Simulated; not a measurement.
**Al(111) / 4 layers Ti(0001) / Al(111): conductance against the length of the lead**

Aim: how far does the length of the lead move the conductance of Al(111) / 4 layers Ti(0001) / Al(111), and what does each rung cost?

Main program and level: unnamed code; plane-wave DFT, PBE, PAW files; ballistic transport by layer matching (Landauer), zero bias.

## (1) Set-up

The cell holds 11 atoms: 7 Al and 4 Ti. Cell: a = 2.862 Å, b = 2.862 Å, c = 26.314 Å, α = 90.0°, β = 90.0°, γ = 120.0°. It derives from Al and Ti. Regions: lead, 7 atoms (7 Al); films, 4 atoms (4 Ti). The structure is stacked along c, and the current runs across the ab planes.

## (2) Rung 2

This rung of a ladder sets the length of the lead to 7 layers, coarser than advised. Energies from -0.27 to 0.27 eV in steps of 0.036 eV cover the slope of the Fermi function at 300 K, so the program can form a conductance.

input.yaml

```yaml
crystal:
  lattice:
    - [2.862347037, 0.0, 0.0]
    - [-1.4311735185, 2.4788652485, 0.0]
    - [0.0, 0.0, 26.3144575999]
  atoms:
    - { symbol: Al, position: [0.0, 0.0, 0.0444070823] }
    - { symbol: Al, position: [0.3333333333, 0.6666666667, 0.1332212469] }
    - { symbol: Al, position: [0.6666666667, 0.3333333333, 0.2220354116] }
    - { symbol: Ti, position: [0.0, 0.0, 0.3137300998] }
    - { symbol: Ti, position: [0.3333333333, 0.6666666667, 0.4083053117] }
    - { symbol: Ti, position: [0.0, 0.0, 0.5028805236] }
    - { symbol: Ti, position: [0.3333333333, 0.6666666667, 0.5974557356] }
    - { symbol: Al, position: [0.6666666667, 0.3333333333, 0.6891504238] }
    - { symbol: Al, position: [0.0, 0.0, 0.7779645884] }
    - { symbol: Al, position: [0.3333333333, 0.6666666667, 0.8667787531] }
    - { symbol: Al, position: [0.6666666667, 0.3333333333, 0.9555929177] }
kpoints:
  mp_grid: { grid: [13, 13, 1] }
hamiltonian:
  xc: pbe
scf:
  occupations: { method: fermi_dirac, width: 0.1 }
output:
  transmission:
    leads: [[0, 1]]
    kmesh: [20, 20]
    e_range: [-0.27, 0.27]
    de: 0.036
```

Launch:

```
$ dft run input.yaml --threads 4 --pin off --max-ram 8192MiB --backend cpu --events-out ev --progress --plain --runs-dir out
```

Numbers of over 12 decimals in the logs are rounded to 6 here.

Output:

```text
Engine: dft, aarch64-unknown-linux-gnu
Pseudopotentials: kind: paw
Pseudopotential: Al, paw, valence charge 3, recommended cutoff 420 eV (normal), Al.paw
Pseudopotential: Ti, paw, valence charge 12, recommended cutoff 420 eV (normal), Ti.paw
Functional definition: PBE
  parameter kappa = 0.804
  parameter beta = 0.066725
  exchange = pbe_x(kappa = kappa, mu = beta*pi^2/3)
  correlation = pbe_c(beta = beta)
Crystal: 11 atoms, lattice volume = 186.711 Å³
Basis set: ecut = 420 eV, 3651 PW (Γ)
Bands: 46, of which v1, the nominal top of the filled ones, is band 35 counted from 1 (34 counted from 0)
Symmetry: 12 space group operations
Space group: P-3m1 (ITA 164), of the structure as read, at distance tolerance 5.7e-5 Å
k-points: 21 of 169
Non-local potential: Al, projectors of the file, l = 0: 2, l = 1: 2, l = 2: 1
Non-local potential: Ti, projectors of the file, l = 0: 3, l = 1: 2, l = 2: 3, l = 3: 1
PAW form: soft (Blöchl's): semilocal exchange-correlation on the pseudo side does not see the compensation charge
PAW one-centre angular grid: Al, 110 points (default); XC on 64 Gauss nodes
PAW one-centre angular grid: Ti, 590 points (default); XC on 64 Gauss nodes
Initial density: superposition of atomic densities (neutral atoms: chi_scale 0, normalization atom), corrected by the library's trained network
Initial wavefunctions: pseudopotential atomic-orbital guess
Functional: x = pbe(κ = 0.804, μ = 0.219515), c = pbe(β = 0.066725)
SCF iter   1: F=—  HF=-13761.821297 eV  |F-HF|=—  |Δ(HF+E_count)|=         —  Δρ=1.80e-2  dr2=3.48e1  ethr=1.77e-3  ⟨swp⟩=6.8  Hψ=4251  notcnv=0
preconditioner: auto → Kerker (q_TF=auto, 2.311 Å⁻¹)  [metal: Δε(μ)=0.009 eV  Ē_g=4.271 eV  σ=0.100 eV  W_gap=0.02  n_scr=18 (ndim 8)  ℏωp=16.5 eV  f_vac=0.000  D(μ)=9.30/eV (n_scr^D=102)]
SCF iter   2: F=—  HF=-13761.638030 eV  |F-HF|=—  |Δ(HF+E_count)|=   1.83e-1  Δρ=8.34e-3  dr2=9.17e0  ethr=1.77e-3  ⟨swp⟩=1.4  Hψ=1143  notcnv=0
SCF iter   3: F=—  HF=-13761.569954 eV  |F-HF|=—  |Δ(HF+E_count)|=   6.81e-2  Δρ=1.06e-3  dr2=6.13e-2  ethr=1.77e-3  ⟨swp⟩=1.2  Hψ=970  notcnv=0
SCF iter   4: F=—  HF=-13761.569339 eV  |F-HF|=—  |Δ(HF+E_count)|=   6.15e-4  Δρ=3.45e-4  dr2=4.90e-4  ethr=8.89e-5  ⟨swp⟩=1.0  Hψ=1071  notcnv=0
SCF iter   5: F=—  HF=-13761.569337 eV  |F-HF|=—  |Δ(HF+E_count)|=   2.81e-6  Δρ=7.55e-5  dr2=1.13e-4  ethr=7.09e-7  ⟨swp⟩=2.0  Hψ=1168  notcnv=0
SCF iter   6: F=—  HF=-13761.569339 eV  |F-HF|=—  |Δ(HF+E_count)|=   1.93e-6  Δρ=1.85e-5  dr2=2.23e-6  ethr=1.63e-7  ⟨swp⟩=1.0  Hψ=966  notcnv=0
SCF iter   7: F=—  HF=-13761.569356 eV  |F-HF|=—  |Δ(HF+E_count)|=   1.77e-5  Δρ=4.27e-6  dr2=9.04e-8  ethr=1.45e-10  ⟨swp⟩=7.4  Hψ=3023  notcnv=0
SCF iter   8: F=-13761.569356 eV  HF=-13761.569356 eV  |F-HF|=5.50e-9  |Δ(HF+E_count)|=   8.99e-9  Δρ=9.41e-7  dr2=6.12e-9  ethr=1.31e-10  ⟨swp⟩=1.0  Hψ=2393  notcnv=0
SCF 1 converged in 8 iterations: F = -13761.569356 eV  dr2 = 6.12e-9
  greatest PAW one-centre occupation: 0.999 electrons in one spin orbital (limit 2), on the Ti atom at site 5 (counted from 0), in its partial waves of l = 0
transmission: 151 of 1452 steps passed
transmission: 291 of 1452 steps passed
[...]
transmission: 1452 of 1452 steps passed
SCF converged after 8 iterations
Free energy (F): -13761.569356 eV
Harris-Foulkes:  -13761.569356 eV  (|F-HF|=5.50e-9)
Internal energy: -13761.291159 eV  (E = F + TS)
E sigma→0 (E₀):  -13761.430258 eV
Entropy (-TS):   -0.278197 eV (-25.291 meV/atom)
Fermi energy:    9.788892 eV
--- Per-component energies (eV) ---
  E_band       = -683.317016
  E_kinetic    = 1247.187163
  E_local      = -30992.889013  (includes V_loc(G=0)·N_el)
  E_nonlocal   = 104.923070
  E_hartree    = 15178.015867
  E_xc         = -667.177391
  E_vxc        = -689.360613  (∫ρ·V_xc dr)
  E_paw        = -7461.777334  (= ΣΔE_a)
  E_vpaw       = -709.220837  (= ΣTr[D̂ρ^β])
  E_aug_tail   = 0.000449  (compensation charges beyond the density's cutoff)
  E_ewald      = 8830.426030
  E_smearing   = -0.278197  (= −TS)
  E_closure    = -0.000000  (closes the sum)
  Σ components = -13761.569356   (vs F -13761.569356, Δ=0.00e0)
--- Band table (eV; the first three rows and the last of 21) ---
  k-point 0: bands = [... 31 lower, 9.7518, 10.0409, 10.7264, 10.7264, 10.7699, 10.7699, 10.8842, 10.8842, ... 7 higher]
  k-point 1: bands = [... 31 lower, 9.8050, 10.0529, 10.6052, 10.6392, 10.7833, 10.8438, 10.8821, 10.9125, ... 7 higher]
  k-point 2: bands = [... 31 lower, 9.9786, 10.0185, 10.3039, 10.3495, 10.5537, 10.7446, 11.1677, 11.1877, ... 7 higher]
  k-point 20: bands = [... 31 lower, 8.6192, 8.6429, 8.7763, 8.9995, 9.0014, 9.0632, 9.4784, 9.4871, ... 7 higher]
--- Transmission ---
  basis      : 61 plane waves across, 33 finite elements along
  points     : 44, standing for a mesh of 20 x 20
  filling    : by the input's occupations and mesh, since the crystals that have channels conduct as metals do. If one of these is a semiconductor, that mesh has misplaced its level
  energies   : 16 from -0.270000 to 0.270000 eV about the Fermi level, 0.036000 eV apart; the leads are filled to 0.000000 eV, and channels, transmission and decay are at 0.018000 eV
  crystal 0  : Al1, at the sites [0, 1], period 2.3371 Å, over 16.36 Å; its Hamiltonian steps by up to 11.1 meV
    offset         : up to 0.0000 Å between an atom of the period and one for which it stands
    filled         : 50.1 meV under the level at which it is neutral
    channels       : 1.322500e0 a spin
    conductance    : 1.4402e15 S/m² at 300 K; may be off by some 0.0 % by where its bands' edges are placed, 6.4 % from the k-mesh, 1.6 % from the distance to neutral
    slowest decay  : 0.0287 /Å at (0.3500, 0.3000)
  junction   : crystal 0 to crystal 0, -0.70 to 23.28 Å
    transmission   : 2.947123e-1 a spin
    conductance    : 3.2553e14 S/m² at 300 K (3.2740e14 on every other point, 3.2507e14 on every other energy)
    error estimate : 0.1 % from the energy spacing and 0.0 % from band edges of the leads and from resonances (wavevectors taken as independent; lower de), 16.4 % from the k-mesh, 12.4 % from the steps of its leads' Hamiltonians or their offsets (lay more layers), 6.0 % from the distance to neutral
    resistance     : 2.3775e-3 Ω µm² beyond half of each lead's own
```

The job ended after 23 s (4 threads of Arm Neoverse V1, shared host; peak memory 0.59 GiB; 84 s of CPU time).

Reading the cycles: dr2 is the Hartree energy of the density residual (eV), the measure of convergence; HF is the Harris–Foulkes estimate of the energy, which meets the free energy F at convergence.

The run finished; it serves as a test, and its numbers are not taken as the result.

## (3) Rung 3

This rung of a ladder sets the length of the lead to 10 layers.

System of this step: Al(111) / 4 layers Ti(0001) / Al(111). The cell holds 14 atoms: 10 Al and 4 Ti. Cell: a = 2.862 Å, b = 2.862 Å, c = 33.326 Å, α = 90.0°, β = 90.0°, γ = 120.0°. It derives from Al and Ti. Regions: lead, 10 atoms (10 Al); films, 4 atoms (4 Ti). The structure is stacked along c, and the current runs across the ab planes.

input.yaml

```yaml
crystal:
  lattice:
    - [2.862347037, 0.0, 0.0]
    - [-1.4311735185, 2.4788652485, 0.0]
    - [0.0, 0.0, 33.3257473074]
  atoms:
    - { symbol: Al, position: [0.0, 0.0, 0.0350644285] }
    - { symbol: Al, position: [0.3333333333, 0.6666666667, 0.1051932856] }
    - { symbol: Al, position: [0.6666666667, 0.3333333333, 0.1753221426] }
    - { symbol: Al, position: [0.0, 0.0, 0.2454509997] }
    - { symbol: Ti, position: [0.3333333333, 0.6666666667, 0.3178543569] }
    - { symbol: Ti, position: [0.6666666667, 0.3333333333, 0.3925322143] }
    - { symbol: Ti, position: [0.3333333333, 0.6666666667, 0.4672100716] }
    - { symbol: Ti, position: [0.6666666667, 0.3333333333, 0.541887929] }
    - { symbol: Al, position: [0.0, 0.0, 0.6142912862] }
    - { symbol: Al, position: [0.3333333333, 0.6666666667, 0.6844201433] }
    - { symbol: Al, position: [0.6666666667, 0.3333333333, 0.7545490003] }
    - { symbol: Al, position: [0.0, 0.0, 0.8246778574] }
    - { symbol: Al, position: [0.3333333333, 0.6666666667, 0.8948067144] }
    - { symbol: Al, position: [0.6666666667, 0.3333333333, 0.9649355715] }
kpoints:
  mp_grid: { grid: [13, 13, 1] }
hamiltonian:
  xc: pbe
scf:
  occupations: { method: fermi_dirac, width: 0.1 }
output:
  transmission:
    leads: [[0, 1]]
    kmesh: [20, 20]
    e_range: [-0.27, 0.27]
    de: 0.036
```

Output:

```text
[...]
Crystal: 14 atoms, lattice volume = 236.459 Å³
Basis set: ecut = 420 eV, 4635 PW (Γ)
Bands: 53, of which v1, the nominal top of the filled ones, is band 39 counted from 1 (38 counted from 0)
Symmetry: 12 space group operations
[...]
k-points: 21 of 169
[...]
SCF iter   1: F=—  HF=-15374.417808 eV  |F-HF|=—  |Δ(HF+E_count)|=         —  Δρ=1.84e-2  dr2=6.38e1  ethr=1.77e-3  ⟨swp⟩=7.1  Hψ=5035  notcnv=0
[...]
SCF iter   8: F=-15374.097411 eV  HF=-15374.097411 eV  |F-HF|=1.16e-8  |Δ(HF+E_count)|=   1.16e-8  Δρ=1.17e-6  dr2=1.22e-8  ethr=1.28e-10  ⟨swp⟩=6.6  Hψ=2962  notcnv=0
SCF 1 converged in 8 iterations: F = -15374.097411 eV  dr2 = 1.22e-8
[...]
transmission: 187 of 1848 steps passed
transmission: 371 of 1848 steps passed
[...]
transmission: 1848 of 1848 steps passed
SCF converged after 8 iterations
Free energy (F): -15374.097411 eV
[...]
Internal energy: -15373.778773 eV  (E = F + TS)
E sigma→0 (E₀):  -15373.938092 eV
Entropy (-TS):   -0.318638 eV (-22.760 meV/atom)
Fermi energy:    9.387225 eV
[...]
--- Band table (eV; the first three rows and the last of 21) ---
  k-point 0: bands = [... 35 lower, 9.4115, 9.6501, 10.3358, 10.3358, 10.3769, 10.3769, 10.4893, 10.4893, ... 10 higher]
  k-point 1: bands = [... 35 lower, 9.5022, 9.6626, 10.2139, 10.2459, 10.3880, 10.4533, 10.4892, 10.5186, ... 10 higher]
  k-point 2: bands = [... 35 lower, 9.5953, 9.7481, 9.9119, 9.9650, 10.1598, 10.3526, 10.7772, 10.7951, ... 10 higher]
  k-point 20: bands = [... 35 lower, 8.1509, 8.2331, 8.2676, 8.3343, 8.3967, 8.6145, 8.6427, 8.7263, ... 10 higher]
--- Transmission ---
  basis      : 61 plane waves across, 42 finite elements along
  points     : 44, standing for a mesh of 20 x 20
[...]
filled         : 44.4 meV under the level at which it is neutral
    channels       : 1.322500e0 a spin
[...]
slowest decay  : 0.0259 /Å at (0.3500, 0.3000)
  junction   : crystal 0 to crystal 0, -1.64 to 29.35 Å
    transmission   : 2.966470e-1 a spin
[...]
resistance     : 2.3797e-3 Ω µm² beyond half of each lead's own
```

Wall time 28 s (4 threads); peak memory 0.72 GiB; 1.7 min of CPU time.

Numbers from this step:

| Item | Value |
| --- | --- |
| free energy | -15374.0974 eV |
| energy at zero smearing | -15373.9381 eV |
| Fermi energy | 9.387 eV |
| cell area | 7.095 Å² |
| step of the lead's potential | 3.5 meV |
| ballistic conductance of the lead | 1.44e15 S/m² |
| estimated errors of the lead's conductance | 0, 6.4, 1.4 % (band edges, k-mesh, distance from neutral) |
| lead conductance per cell | 1.321 G₀ |
| conductance of the junction | 3.25e14 S/m² |
| junction conductance per cell | 0.2980 G₀ |
| estimated errors of the junction's conductance | 0.4, 0, 16.6, 4.2, 4.1 % (energy step, band edges, k-mesh, leads' steps, distance from neutral) |
| area resistance that the stack adds (contact term taken off, spin by spin) | 2.380 fΩ m² |

Per spin. Table of transmission, zone mean by energy, zero at the Fermi level:

```tsv
energy (eV)	transmission, zone mean
-0.270	0.339
-0.234	0.287
-0.198	0.317
-0.162	0.354
-0.126	0.365
-0.090	0.357
-0.054	0.281
-0.018	0.281
0.018	0.297
0.054	0.317
0.090	0.330
0.126	0.330
0.162	0.346
0.198	0.367
0.234	0.398
0.270	0.414
```

The lead's potential steps by 3.5 meV from period to period, small in itself. The program estimates the junction's conductance to 17 % from the k-mesh, 4.1 % from the leads' distance from neutral and 4.2 % from their steps.

(Part 1 of 2 ends here.)

[Logs are printed without paths, hosts, clocks, repeated set-up lines and the standing remarks that a program may print on its own settings, such as how far it seeks lower states.]

[Hosts, paths, dates, database ids (printed as entryN), source tags and the programs' standing remarks are cut or masked in the printed files.]
